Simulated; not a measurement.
Computed results, one entry a study.

```
! title: Amorphous SiCO: valence band and core levels
! method: DFT, PBEsol, plane-wave PAW, default files, scalar-relativistic
! program: unnamed code
! settings of one run: cutoff 420 eV, 2×2×2 k-mesh, Fermi-Dirac occupations, smearing width 0.03 eV, photon energies (21.2, 100, 1486.7, 2150, 5414.7) eV, gaussian fwhm 0.45 eV, lorentzian fwhm at zero 0.1 eV, lorentzian slope 0.08 eV per eV, sample temperature 20 K, light unpolarised, analyser angle 54.7 deg from the beam (unpolarised) or the polarisation (linear), emission gaussian fwhm 0.3 eV, DOS method Gaussian, paw
! cost: 7 runs, 11 min in all on 3 threads of Intel Xeon at 2.80GHz (Skylake/Cascade Lake), shared host (the runs of this entry)
! notes: The dynamics last under a picosecond in a cell of a few dozen atoms, so the model holds more coordination defects than a real glass, and only a few sites got holes. The model has no clear gap, though such a glass is an insulator or semiconductor: dangling, strained and miscoordinated bonds left by the fast quench fill it, and the semilocal gap is too small to begin with.
! strongest listed peak within 13 eV of the zero, at 1486.7 eV: 4.9 eV binding, led by O 2p
! strongest listed peak within 13 eV of the zero, at 21.2 eV: 4.7 eV binding, mostly O 2p
! spread of the Si level over the listed sites: 0.30 eV
! spread of the O level over the listed sites: 1.00 eV
! spread of the C level over the listed sites: 0.39 eV
CELL_PARAMETERS angstrom
7.50908 0.00000 0.00000
0.00000 7.50908 0.00000
0.00000 0.00000 7.50908
ATOMIC_POSITIONS crystal
Si 0.21736 0.87436 0.04582
Si 0.26891 0.59071 0.30603
Si 0.99967 0.30580 0.81064
Si 0.52543 0.07415 0.21549
Si 0.26800 0.98131 0.74182
Si 0.47853 0.70135 0.51170
Si 0.69396 0.44724 0.30783
Si 0.28798 0.39612 0.92902
Si 0.03925 0.12001 0.56256
Si 0.88180 0.16131 0.12296
O 0.42665 0.91704 0.10084
O 0.43478 0.43089 0.76497
O 0.10118 0.49840 0.85820
O 0.82437 0.27066 0.93543
O 0.14201 0.72452 0.18877
O 0.43098 0.05789 0.41650
O 0.66288 0.64165 0.39886
O 0.73255 0.01407 0.18137
O 0.15600 0.44991 0.44311
O 0.61161 0.65892 0.84989
C 0.89558 0.33484 0.29711
C 0.37758 0.44271 0.14785
C 0.51707 0.58997 0.73941
C 0.19790 0.16909 0.91179
C 0.10029 0.08020 0.05865
C 0.04584 0.31754 0.40256
C 0.81900 0.02367 0.57758
C 0.47700 0.95270 0.56931
C 0.66143 0.98866 0.60635
C 0.51393 0.32636 0.20182
```

```
! title: Amorphous Si2O: valence band and core levels
! method: DFT, PBEsol, plane-wave PAW, default files, scalar-relativistic
! program: unnamed code
! settings of one run: cutoff 420 eV, 2×2×2 k-mesh, Fermi-Dirac occupations, smearing width 0.03 eV, photon energies (21.2, 40.8, 1486.7, 5414.7, 9251.7) eV, gaussian fwhm 0.2 eV, lorentzian fwhm at zero 0.1 eV, lorentzian slope 0.03 eV per eV, sample temperature 20 K, light linear, analyser angle 10 deg from the beam (unpolarised) or the polarisation (linear), emission gaussian fwhm 0.2 eV, DOS method Gaussian, paw
! cost: 7 runs, 10 min in all on 3 threads of Intel Xeon at 2.80GHz (Skylake/Cascade Lake), shared host (the runs of this entry)
! notes: The dynamics last under a picosecond in a cell of a few dozen atoms, so the model holds more coordination defects than a real glass, and only a few sites got holes. The model has no clear gap, though such a glass is an insulator or semiconductor: dangling, strained and miscoordinated bonds left by the fast quench fill it, and the semilocal gap is too small to begin with.
! strongest listed peak within 13 eV of the zero, at 1486.7 eV: 10.4 eV binding, mostly Si 3s
! strongest listed peak within 13 eV of the zero, at 21.2 eV: 4.2 eV binding, mostly O 2p
! spread of the Si level over the listed sites: 1.52 eV
! spread of the O level over the listed sites: 1.20 eV
CELL_PARAMETERS angstrom
8.16700 0.00000 0.00000
0.00000 8.16700 0.00000
0.00000 0.00000 8.16700
ATOMIC_POSITIONS crystal
Si 0.00593 0.57257 0.76802
Si 0.29280 0.69651 0.36484
Si 0.92525 0.17497 0.73645
Si 0.44705 0.95779 0.93619
Si 0.46142 0.72099 0.76738
Si 0.20365 0.72383 0.64093
Si 0.62287 0.49709 0.36297
Si 0.04186 0.52542 0.15762
Si 0.07621 0.32758 0.93228
Si 0.09321 0.98281 0.57364
Si 0.92723 0.75270 0.01660
Si 0.87981 0.94708 0.25118
Si 0.15930 0.05644 0.05733
Si 0.87393 0.50617 0.51607
Si 0.61517 0.99049 0.36560
Si 0.32936 0.98275 0.30830
Si 0.63448 0.68328 0.01832
Si 0.63538 0.23015 0.52085
Si 0.66805 0.81755 0.59841
Si 0.66155 0.05981 0.76394
O 0.53596 0.84808 0.09733
O 0.84303 0.29742 0.56971
O 0.64524 0.53614 0.16378
O 0.45713 0.58943 0.41418
O 0.22793 0.59649 0.20031
O 0.99236 0.10133 0.17910
O 0.97029 0.90216 0.42957
O 0.23982 0.07934 0.46940
O 0.07323 0.89489 0.95723
O 0.98005 0.48217 0.34589
```

```
! title: Amorphous C: valence band and core levels
! method: DFT, PBE, plane-wave PAW, default files, scalar-relativistic
! program: unnamed code
! settings of one run: cutoff 420 eV, 2×2×2 k-mesh, Fermi-Dirac occupations, smearing width 0.03 eV, photon energies (21.2, 60, 1486.7, 8047.8, 9251.7) eV, gaussian fwhm 0.6 eV, lorentzian fwhm at zero 0.2 eV, lorentzian slope 0.05 eV per eV, sample temperature 300 K, light unpolarised, analyser angle 45 deg from the beam (unpolarised) or the polarisation (linear), emission gaussian fwhm 0.5 eV, DOS method Gaussian, paw
! cost: 7 runs, 4.6 min in all on 3 threads of Intel Xeon at 2.80GHz (Skylake/Cascade Lake), shared host (the runs of this entry)
! notes: The dynamics last under a picosecond in a cell of a few dozen atoms, so the model holds more coordination defects than a real glass, and only a few sites got holes.
! strongest listed peak within 13 eV of the zero, at 1486.7 eV: 10.1 eV binding, mostly C 2s
! strongest listed peak within 13 eV of the zero, at 21.2 eV: 5.4 eV binding, mostly C 2p
! spread of the C level over the listed sites: 2.10 eV
CELL_PARAMETERS angstrom
6.12814 0.00000 0.00000
0.00000 6.12814 0.00000
0.00000 0.00000 6.12814
ATOMIC_POSITIONS crystal
C 0.61839 0.09245 0.04333
C 0.02852 0.60977 0.27966
C 0.29630 0.97539 0.31238
C 0.43703 0.96003 0.09159
C 0.81103 0.48192 0.95022
C 0.34375 0.24361 0.60354
C 0.40531 0.63045 0.76668
C 0.47455 0.39572 0.73728
C 0.67922 0.05960 0.51656
C 0.96050 0.81314 0.65970
C 0.23691 0.73014 0.36662
C 0.19190 0.68458 0.61146
C 0.75818 0.13459 0.72462
C 0.61104 0.56131 0.59870
C 0.07439 0.10590 0.36559
C 0.45634 0.07505 0.48205
C 0.86863 0.00553 0.05440
C 0.89953 0.98723 0.81481
C 0.40162 0.61317 0.25229
C 0.98716 0.41395 0.11041
C 0.86462 0.79768 0.21596
C 0.47083 0.72003 0.03571
C 0.69467 0.64052 0.12282
C 0.87584 0.93038 0.43621
C 0.58854 0.54913 0.34422
C 0.84104 0.58482 0.69561
C 0.64957 0.28981 0.88527
C 0.03191 0.49593 0.54620
C 0.98817 0.19730 0.16314
C 0.13640 0.27887 0.52768
```

[Logs are printed without paths, hosts, clocks, repeated set-up lines and the standing remarks that a program may print on its own settings, such as how far it seeks lower states.]

[Hosts, paths, dates, database ids (printed as entryN), source tags and the programs' standing remarks are cut or masked in the printed files.]

[Maps of the electrostatic potential energy from the program leave out the sawtooth potential of an applied field or a dipole correction, so their vacuum need not be flat; work functions include it.]
